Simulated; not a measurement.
# What other settings do to the phonons of Tl2Te (model cell, started as cuprite), part 2 of 2

Wanted: the effect of changed and faulty phonon settings on Tl2Te (model cell, started as cuprite).

DFT PBEsol, scalar-relativistic, plane waves, PAW.

So far, highest frequency on the path or at a solved wavevector (cm⁻¹): step 3 (phonons on a q mesh) 94.3.

The structure was built from a prototype and need not be the compound's stable phase.

In doubt: the program warns that the response may not be converged on this k-mesh, which bears on dielectric and field responses.

### 4. Test: SCF threshold 0.001 eV

The change under test: SCF threshold 0.001 eV. Left out, the threshold of a response run is 1e-10 eV or tighter, since second derivatives need a tighter ground state than energies do; the typed value is looser. Against the base run the input also has a cap on SCF iterations.

Input file input.yaml:

```yaml
crystal:
  lattice:
    - [7.2996465413, 0.0, 0.0]
    - [0.0, 7.2996465413, 0.0]
    - [0.0, 0.0, 7.2996465413]
  atoms:
    - { symbol: Te, position: [0.0, 0.0, 0.0] }
    - { symbol: Te, position: [0.5, 0.5, 0.5] }
    - { symbol: Tl, position: [0.25, 0.25, 0.25] }
    - { symbol: Tl, position: [0.75, 0.75, 0.25] }
    - { symbol: Tl, position: [0.75, 0.25, 0.75] }
    - { symbol: Tl, position: [0.25, 0.75, 0.75] }
kpoints:
  mp_grid: { grid: [4, 4, 4] }
hamiltonian:
  xc: pbesol
scf:
  occupations: { method: gaussian, width: 0.01 }
  max_iter: 90
  convergence: { dr2_threshold: 0.001 }
output:
  eigenvalues: true
phonons:
  method: dfpt
  qmesh: [2, 2, 2]
  temperatures: { t_max: 1000, t_step: 50 }
  qpath:
    path:
      - [[0.0, 0.0, 0.0], [0.0, 0.5, 0.0], [0.5, 0.5, 0.0], [0.0, 0.0, 0.0], [0.5, 0.5, 0.5], [0.0, 0.5, 0.0]]
      - [[0.5, 0.5, 0.5], [0.5, 0.5, 0.0]]
    npoints: 10
```

Launch:

```
$ dft run input.yaml --threads 8 --pin off --max-ram 14336MiB --backend cpu --events-out ev --progress --plain --runs-dir out
```

Numbers of over 12 decimals in the logs are rounded to 6 here.

The log of the run:

```text
[...]
Crystal: 6 atoms, lattice volume = 388.960 Å³
Basis set: ecut = 420 eV, 7521 PW (Γ), exchange–correlation on 100×100×100 points (8 copies of the dense FFT grid, shifted against one another)
Bands: 51, of which v1, the nominal top of the filled ones, is band 42 counted from 1 (41 counted from 0)
Symmetry: 48 space group operations
k-points: 10 of 64
[...]
SCF iter   1: F=—  HF=-58983.410052 eV  |F-HF|=—  |Δ(HF+E_count)|=         —  Δρ=3.48e-3  dr2=1.33e-1  ethr=1.77e-3  ⟨swp⟩=7.6  Hψ=2017  notcnv=0
[...]
SCF iter   6: F=-58983.389279 eV  HF=-58983.389275 eV  |F-HF|=3.53e-6  |Δ(HF+E_count)|=   4.04e-5  Δρ=1.52e-5  dr2=1.42e-6  ethr=1.58e-8  ⟨swp⟩=17.3  Hψ=4971  notcnv=0
SCF 1 converged in 6 iterations: F = -58983.389279 eV  dr2 = 1.42e-6
[...]
SCF iter   2: F=-58983.389280 eV  HF=-58983.389278 eV  |F-HF|=2.05e-6  |Δ(HF+E_count)|=   2.28e-6  Δρ=7.26e-6  dr2=4.43e-7  ethr=1.70e-9  ⟨swp⟩=4.9  Hψ=1392  notcnv=0
SCF 2 converged in 2 iterations: F = -58983.389280 eV  dr2 = 4.43e-7
k-points: 18 of 64 (irreducible under 8 space group operations, time reversal used)
[...]
SCF iter   6: F=-58983.389280 eV  HF=-58983.389280 eV  |F-HF|=2.18e-11  |Δ(HF+E_count)|=  5.68e-10  Δρ=8.67e-8  dr2=2.68e-11  ethr=1.00e-12  ⟨swp⟩=11.4  Hψ=3350  notcnv=0
SCF 3 converged in 6 iterations: F = -58983.389280 eV  dr2 = 2.68e-11
[...]
k-points: 40 of 216 (irreducible under 8 space group operations, time reversal used)
[...]
SCF iter   6: F=-58983.393247 eV  HF=-58983.393247 eV  |F-HF|=2.91e-10  |Δ(HF+E_count)|=   2.33e-8  Δρ=1.32e-7  dr2=6.84e-11  ethr=1.00e-12  ⟨swp⟩=10.8  Hψ=10184  notcnv=0
SCF 4 converged in 6 iterations: F = -58983.393247 eV  dr2 = 6.84e-11
[...]
SCF converged after 6 iterations
Free energy (F): -58983.389279 eV
[...]
Internal energy: -58983.389279 eV  (E = F + TS)
E sigma→0 (E₀):  -58983.389279 eV
Fermi energy:    2.664963 eV
[...]
--- Band table (eV; the first three rows and the last of 10) ---
  k-point 0: bands = [... 38 lower, 0.4278, 2.5112, 2.5112, 2.5112, 2.7123, 2.7123, 4.4573, 4.4573, ... 5 higher]
  k-point 1: bands = [... 38 lower, 0.7627, 2.1287, 2.4041, 2.4041, 2.8787, 3.0925, 4.0309, 4.5068, ... 5 higher]
  k-point 2: bands = [... 38 lower, 1.4720, 1.4720, 2.3195, 2.3195, 3.3549, 3.3549, 3.6941, 3.6941, ... 5 higher]
  k-point 9: bands = [... 38 lower, 0.1843, 2.6172, 2.6172, 2.6172, 3.3612, 3.3612, 3.3612, 4.9364, ... 5 higher]
[...]
ASR residual: 1.985e-2 → 0.000e0 eV/Å²; symmetrization residual: 5.044e-7 eV/Å²
  ASR residual per site (eV/Å²): 1.99e-2 1.99e-2 1.21e-2 1.21e-2 1.21e-2 1.21e-2
[...]
ε∞ (high-frequency dielectric tensor):
       12.392166    -0.000000    -0.000000
       -0.000000    12.392166     0.000000
       -0.000000     0.000000    12.392166
[...]
Born effective charges Z* (e; rows j = field, columns β = displacement):
    site 0:
        -5.80622    0.00000   -0.00000
        -0.00000   -5.80622   -0.00000
        -0.00000    0.00000   -5.80622
    site 1:
        -5.80622    0.00000   -0.00000
        -0.00000   -5.80622   -0.00000
        -0.00000    0.00000   -5.80622
    site 2:
         2.90311    1.75743    1.75743
         1.75743    2.90311    1.75743
         1.75743    1.75743    2.90311
    site 3:
         2.90311    1.75743   -1.75743
         1.75743    2.90311   -1.75743
        -1.75743   -1.75743    2.90311
    site 4:
         2.90311   -1.75743    1.75743
        -1.75743    2.90311   -1.75743
         1.75743   -1.75743    2.90311
    site 5:
         2.90311   -1.75743   -1.75743
        -1.75743    2.90311    1.75743
        -1.75743    1.75743    2.90311
  Z* charge neutrality: 8.607e-5 e pre-enforcement
[...]
optical modes at Γ without the LO–TO term, one row a degenerate level:
      ω (cm⁻¹)  modes    IR ((D/Å)²/amu)
        -54.65      3            36.3818
        -31.40      3             0.0000
        -16.79      2             0.0000
         27.79      3            19.9741
         71.80      3             0.0000
         75.76      1             0.0000
  optical modes at Γ + LO–TO along q̂ = [1.0000, 0.0000, 0.0000]:
      ω (cm⁻¹)  modes    IR ((D/Å)²/amu)
        -54.65      2            24.2546
        -31.40      3             0.0000
        -31.36      1             0.9858
        -16.79      2             0.0000
         27.79      2            13.3161
         71.80      3             0.0000
         75.76      1             0.0000
         84.15      1            17.7995
  optical modes at Γ + LO–TO along q̂ = [0.0000, 1.0000, 0.0000]:
      ω (cm⁻¹)  modes    IR ((D/Å)²/amu)
        -54.65      2            24.2546
        -31.40      3             0.0000
        -31.36      1             0.9858
        -16.79      2             0.0000
         27.79      2            13.3161
         71.80      3             0.0000
         75.76      1             0.0000
         84.15      1            17.7995
  optical modes at Γ + LO–TO along q̂ = [0.0000, 0.0000, 1.0000]:
      ω (cm⁻¹)  modes    IR ((D/Å)²/amu)
        -54.65      2            24.2546
        -31.40      3             0.0000
        -31.36      1             0.9858
        -16.79      2             0.0000
         27.79      2            13.3161
         71.80      3             0.0000
         75.76      1             0.0000
         84.15      1            17.7995
--- Phonons (arbitrary-q DFPT): 4 irreducible q on the 2×2×2 mesh ---
[...]
interpolated dispersion: 63 rows × 18 modes
[...]
```

The job ended after 2.6 min (8 threads of Arm Neoverse V2, shared host; peak memory 3.5 GiB; 19 min of CPU time).

This step gave:

| Property | Result |
| --- | --- |
| gap on the k-mesh | 0.09512 eV |
| sum-rule residual before enforcement | 0.01985 eV/Å² |
| miss of the charge sum rule | 8.61e-5 e |
| lowest frequency on the path | -55.48 cm⁻¹ |
| lowest optical zone-centre mode | -54.65 cm⁻¹ |
| mean high-frequency dielectric constant | 12.39 |
| largest Born charge (third of the trace) | -5.806 e |
| top of the zone-centre spectrum with the field | 84.15 cm⁻¹ |
| lowest mode on the q mesh (acoustic modes at Γ apart) | -55.48 cm⁻¹ |

Frequencies (cm⁻¹) solved at each irreducible wavevector; negative means imaginary. Frequencies by wavevector, by row:

| q in reciprocal lattice units | star | mode 1 | mode 2 | mode 3 | mode 4 | mode 16 | mode 17 | mode 18 |
| --- | --- | --- | --- | --- | --- | --- | --- | --- |
| 0 0 0 | 1 | -54.6 | -54.6 | -54.6 | -31.4 | 71.8 | 71.8 | 75.8 |
| 0 0 -0.5 | 3 | -33.6 | -33.6 | -28.7 | -28.7 | 69 | 86 | 86 |
| 0 -0.5 -0.5 | 3 | -30.4 | -30.4 | -24.3 | -24.3 | 73.5 | 82.1 | 82.1 |
| -0.5 -0.5 -0.5 | 1 | -55.5 | -55.5 | -55.5 | -34.7 | 78.8 | 78.8 | 78.8 |

Without the LO-TO term. Patterns of degenerate modes are one choice out of their space. Modes at Γ, with each element's share of the kinetic energy (negative means imaginary):

| mode | frequency (cm⁻¹) | symmetry | Te % | Tl % |
| --- | --- | --- | --- | --- |
| 1 | -54.6 | T1u | 72 | 28 |
| 2 | -54.6 | T1u | 72 | 28 |
| 3 | -54.6 | T1u | 72 | 28 |
| 4 | -31.4 | T2u | 0 | 100 |
| 5 | -31.4 | T2u | 0 | 100 |
| 6 | -31.4 | T2u | 0 | 100 |
| 7 | -16.8 | Eu | 0 | 100 |
| 8 | -16.8 | Eu | 0 | 100 |
| 9 | 0.0 | acoustic | 24 | 76 |
| 10 | 0.0 | acoustic | 24 | 76 |
| 11 | 0.0 | acoustic | 24 | 76 |
| 12 | 27.8 | T1u | 4 | 96 |
| 13 | 27.8 | T1u | 4 | 96 |
| 14 | 27.8 | T1u | 4 | 96 |
| 15 | 71.8 | T2g | 100 | 0 |
| 16 | 71.8 | T2g | 100 | 0 |
| 17 | 71.8 | T2g | 100 | 0 |
| 18 | 75.8 | A2u | 0 | 100 |

With SCF threshold 0.001 eV the modes on the same q mesh, paired by rank, move by up to 0.1 cm⁻¹. The program converged the ground state far past the typed threshold, as a response run does, so the frequencies hardly move; the sum-rule residuals can still show it.

### 5. Test: Methfessel-Paxton smearing 0.05 eV

The change under test: Methfessel-Paxton smearing 0.05 eV. Smearing changes how the states near the Fermi level or the gap screen a displacement.

input.yaml, as its differences from that of step 4:

```diff
@@ -17,5 +17,3 @@
 scf:
-  occupations: { method: gaussian, width: 0.01 }
-  max_iter: 90
-  convergence: { dr2_threshold: 0.001 }
+  occupations: { method: methfessel_paxton, width: 0.05 }
 output:
```

The log of the run:

```text
[...]
Crystal: 6 atoms, lattice volume = 388.960 Å³
Basis set: ecut = 420 eV, 7521 PW (Γ), exchange–correlation on 100×100×100 points (8 copies of the dense FFT grid, shifted against one another)
Bands: 51, of which v1, the nominal top of the filled ones, is band 42 counted from 1 (41 counted from 0)
Symmetry: 48 space group operations
k-points: 10 of 64
[...]
SCF iter   1: F=—  HF=-58983.409978 eV  |F-HF|=—  |Δ(HF+E_count)|=         —  Δρ=3.47e-3  dr2=1.32e-1  ethr=1.77e-3  ⟨swp⟩=7.8  Hψ=2072  notcnv=0
[...]
SCF iter  11: F=-58983.389062 eV  HF=-58983.389062 eV  |F-HF|=3.64e-11  |Δ(HF+E_count)|=    0.00e0  S|Δr|=    0.00e0  Δρ=1.10e-8  dr2=1.03e-12  ethr=1.00e-12  ⟨swp⟩=12.3  Hψ=2427  notcnv=0
SCF 1 converged in 11 iterations: F = -58983.389062 eV  dr2 = 1.03e-12
[...]
SCF iter   5: F=-58983.389062 eV  HF=-58983.389062 eV  |F-HF|=1.46e-11  |Δ(HF+E_count)|=  7.28e-12  S|Δr|=    0.00e0  Δρ=1.04e-8  dr2=8.22e-13  ethr=1.00e-12  ⟨swp⟩=5.0  Hψ=1222  notcnv=0
SCF 2 converged in 5 iterations: F = -58983.389062 eV  dr2 = 8.22e-13
k-points: 18 of 64 (irreducible under 8 space group operations, time reversal used)
[...]
SCF iter   5: F=-58983.389280 eV  HF=-58983.389280 eV  |F-HF|=3.06e-10  |Δ(HF+E_count)|=   3.70e-9  Δρ=1.67e-7  dr2=9.26e-11  ethr=1.00e-12  ⟨swp⟩=10.4  Hψ=4275  notcnv=0
SCF 3 converged in 5 iterations: F = -58983.389280 eV  dr2 = 9.26e-11
[...]
k-points: 40 of 216 (irreducible under 8 space group operations, time reversal used)
[...]
SCF iter   6: F=-58983.393247 eV  HF=-58983.393247 eV  |F-HF|=2.91e-10  |Δ(HF+E_count)|=   2.32e-8  Δρ=1.32e-7  dr2=6.88e-11  ethr=1.00e-12  ⟨swp⟩=10.8  Hψ=10152  notcnv=0
SCF 4 converged in 6 iterations: F = -58983.393247 eV  dr2 = 6.88e-11
[...]
DFPT response loops at q = (0, 0, 0) (fractional): preconditioner auto → none (partly filled bands, converged f_vac=0.343); β = 0.50; Broyden in place of MSR1
[...]
SCF converged after 11 iterations
Stability not checked: this state was not tested for a lower state beside it, because cold or Methfessel-Paxton smearing, or corrected tetrahedra, fill the levels in a way that the test cannot read (fill_not_monotonic; see scf.lower_state_search)
Free energy (F): -58983.389062 eV
[...]
Internal energy: -58983.389418 eV  (E = F + TS)
E sigma→0 (E₀):  -58983.389151 eV
Entropy (-TS):   0.000356 eV (0.059 meV/atom)
Fermi energy:    2.664102 eV
Step filling:    the computed levels leave a gap of 0.0952 eV = 1.9 smearing widths at the electron count; against every level under it full and every level over it empty, smearing changes F+E_penalty+E_count by +0.218 meV and its σ→0 estimate by +0.129 meV
[...]
--- Band table (eV; the first three rows and the last of 10) ---
  k-point 0: bands = [... 38 lower, 0.4285, 2.5119, 2.5119, 2.5119, 2.7131, 2.7131, 4.4572, 4.4572, ... 5 higher]
  k-point 1: bands = [... 38 lower, 0.7634, 2.1293, 2.4047, 2.4047, 2.8795, 3.0933, 4.0313, 4.5068, ... 5 higher]
  k-point 2: bands = [... 38 lower, 1.4726, 1.4726, 2.3201, 2.3201, 3.3556, 3.3556, 3.6947, 3.6947, ... 5 higher]
  k-point 9: bands = [... 38 lower, 0.1849, 2.6179, 2.6179, 2.6179, 3.3617, 3.3617, 3.3617, 4.9361, ... 5 higher]
[...]
ASR residual: 6.304e-5 → 0.000e0 eV/Å²; symmetrization residual: 5.820e-5 eV/Å²
  ASR residual per site (eV/Å²): 2.72e-5 2.72e-5 6.30e-5 6.30e-5 6.30e-5 6.30e-5
[...]
ε∞ (high-frequency dielectric tensor):
       12.392167    -0.000000    -0.000000
       -0.000000    12.392167     0.000000
       -0.000000     0.000000    12.392167
[...]
Born effective charges Z* (e; rows j = field, columns β = displacement):
    site 0:
        -5.80622   -0.00000    0.00000
        -0.00000   -5.80622    0.00000
         0.00000   -0.00000   -5.80622
    site 1:
        -5.80622   -0.00000    0.00000
        -0.00000   -5.80622    0.00000
         0.00000   -0.00000   -5.80622
    site 2:
         2.90311    1.75743    1.75743
         1.75743    2.90311    1.75743
         1.75743    1.75743    2.90311
    site 3:
         2.90311    1.75743   -1.75743
         1.75743    2.90311   -1.75743
        -1.75743   -1.75743    2.90311
    site 4:
         2.90311   -1.75743    1.75743
        -1.75743    2.90311   -1.75743
         1.75743   -1.75743    2.90311
    site 5:
         2.90311   -1.75743   -1.75743
        -1.75743    2.90311    1.75743
        -1.75743    1.75743    2.90311
  Z* charge neutrality: 8.623e-5 e pre-enforcement
[...]
optical modes at Γ without the LO–TO term, one row a degenerate level:
      ω (cm⁻¹)  modes    IR ((D/Å)²/amu)
        -54.95      3            36.5361
        -31.45      3             0.0000
        -16.84      2             0.0000
         27.69      3            19.8199
         68.15      3             0.0000
         75.77      1             0.0000
  optical modes at Γ + LO–TO along q̂ = [1.0000, 0.0000, 0.0000]:
      ω (cm⁻¹)  modes    IR ((D/Å)²/amu)
        -54.95      2            24.3574
        -31.52      1             1.0012
        -31.45      3             0.0000
        -16.84      2             0.0000
         27.69      2            13.2133
         68.15      3             0.0000
         75.77      1             0.0000
         83.99      1            17.7842
  optical modes at Γ + LO–TO along q̂ = [0.0000, 1.0000, 0.0000]:
      ω (cm⁻¹)  modes    IR ((D/Å)²/amu)
        -54.95      2            24.3574
        -31.52      1             1.0012
        -31.45      3             0.0000
        -16.84      2             0.0000
         27.69      2            13.2133
         68.15      3             0.0000
         75.77      1             0.0000
         83.99      1            17.7842
  optical modes at Γ + LO–TO along q̂ = [0.0000, 0.0000, 1.0000]:
      ω (cm⁻¹)  modes    IR ((D/Å)²/amu)
        -54.95      2            24.3574
        -31.52      1             1.0012
        -31.45      3             0.0000
        -16.84      2             0.0000
         27.69      2            13.2133
         68.15      3             0.0000
         75.77      1             0.0000
         83.99      1            17.7842
--- Phonons (arbitrary-q DFPT): 4 irreducible q on the 2×2×2 mesh ---
[...]
interpolated dispersion: 63 rows × 18 modes
[...]
```

Run time: 2.5 min. Hardware: 8 threads; peak memory 3.5 GiB; 19 min of CPU time.

Numbers from this step:

```yaml
gap_on_the_k_mesh: 0.09521 eV
sum_rule_residual_before_enforcement: 6.30e-5 eV/Å²
miss_of_the_charge_sum_rule: 8.62e-5 e
lowest_frequency_on_the_path: -56.39 cm⁻¹
highest_frequency_on_the_path_or_at_a_solved_wavevector: 94.6 cm⁻¹
highest_optical_mode_at_the_zone_centre_no_lo_to_term: 75.77 cm⁻¹
lowest_optical_zone_centre_mode: -54.95 cm⁻¹
top_of_the_zone_centre_spectrum_with_the_field: 83.99 cm⁻¹
lowest_mode_on_the_q_mesh_acoustic_modes_at_gamma_apart: -56.39 cm⁻¹
```

Frequencies (cm⁻¹) solved at each irreducible wavevector; negative means imaginary. Frequencies by wavevector, by row:

| q in reciprocal lattice units | star | mode 1 | mode 2 | mode 3 | mode 4 | mode 16 | mode 17 | mode 18 |
| --- | --- | --- | --- | --- | --- | --- | --- | --- |
| 0 0 0 | 1 | -55 | -55 | -55 | -31.4 | 68.2 | 68.2 | 75.8 |
| 0 0 -0.5 | 3 | -33.6 | -33.6 | -28.8 | -28.8 | 69 | 86.1 | 86.1 |
| 0 -0.5 -0.5 | 3 | -30.4 | -30.4 | -24.3 | -24.3 | 73.5 | 82.3 | 82.3 |
| -0.5 -0.5 -0.5 | 1 | -56.4 | -56.4 | -56.4 | -34.9 | 79.2 | 79.2 | 79.2 |

Without the LO-TO term. Patterns of degenerate modes are one choice out of their space. Modes at Γ, with each element's share of the kinetic energy (negative means imaginary):

| mode | frequency (cm⁻¹) | symmetry | Te % | Tl % |
| --- | --- | --- | --- | --- |
| 1 | -55.0 | T1u | 72 | 28 |
| 2 | -55.0 | T1u | 72 | 28 |
| 3 | -55.0 | T1u | 72 | 28 |
| 4 | -31.4 | T2u | 0 | 100 |
| 5 | -31.4 | T2u | 0 | 100 |
| 6 | -31.4 | T2u | 0 | 100 |
| 7 | -16.8 | Eu | 0 | 100 |
| 8 | -16.8 | Eu | 0 | 100 |
| 9 | 0.0 | acoustic | 24 | 76 |
| 10 | 0.0 | acoustic | 24 | 76 |
| 11 | 0.0 | acoustic | 24 | 76 |
| 12 | 27.7 | T1u | 4 | 96 |
| 13 | 27.7 | T1u | 4 | 96 |
| 14 | 27.7 | T1u | 4 | 96 |
| 15 | 68.2 | T2g | 100 | 0 |
| 16 | 68.2 | T2g | 100 | 0 |
| 17 | 68.2 | T2g | 100 | 0 |
| 18 | 75.8 | A2u | 0 | 100 |

With Methfessel-Paxton smearing 0.05 eV the modes on the same q mesh, paired by rank, move by up to 3.7 cm⁻¹.

### 6. Outcome

```json
{
  "highest optical mode at the zone centre (no LO-TO term), base": "75.8 cm⁻¹",
  "lowest optical zone-centre mode, base": "-54.6 cm⁻¹",
  "highest optical mode at the zone centre (no LO-TO term), SCF threshold 0.001 eV": "75.8 cm⁻¹",
  "lowest optical zone-centre mode, SCF threshold 0.001 eV": "-54.6 cm⁻¹",
  "highest optical mode at the zone centre (no LO-TO term), Methfessel-Paxton smearing 0.05 eV": "75.8 cm⁻¹",
  "lowest optical zone-centre mode, Methfessel-Paxton smearing 0.05 eV": "-55.0 cm⁻¹"
}
```

Of the tests that ran, the largest move (3.7 cm⁻¹) comes with Methfessel-Paxton smearing 0.05 eV. With SCF threshold 0.001 eV the modes on the same q mesh, paired by rank, move by up to 0.1 cm⁻¹. The program converged the ground state far past the typed threshold, as a response run does, so the frequencies hardly move; the sum-rule residuals can still show it. With Methfessel-Paxton smearing 0.05 eV the modes on the same q mesh, paired by rank, move by up to 3.7 cm⁻¹. The base run itself has imaginary modes: it ran to its end, but the structure is not a minimum. The program warns that the interpolation holds no quadrupole term, so branches close to Γ can be off in this crystal. In at least one run the field response is not settled by the k meshes in reach, so its dielectric tensor, Born charges and longitudinal modes are rough. Spin-orbit coupling is left out, which can matter for the heavy elements here. The starting cell was built on a prototype and not taken from a measurement, so the phase need not exist. These are harmonic frequencies at zero temperature: anharmonic shifts, linewidths and thermal expansion are left out.

[Logs are printed without paths, hosts, clocks, repeated set-up lines and the standing remarks that a program may print on its own settings, such as how far it seeks lower states.]

[Hosts, paths, dates, database ids (printed as entryN), source tags and the programs' standing remarks are cut or masked in the printed files.]
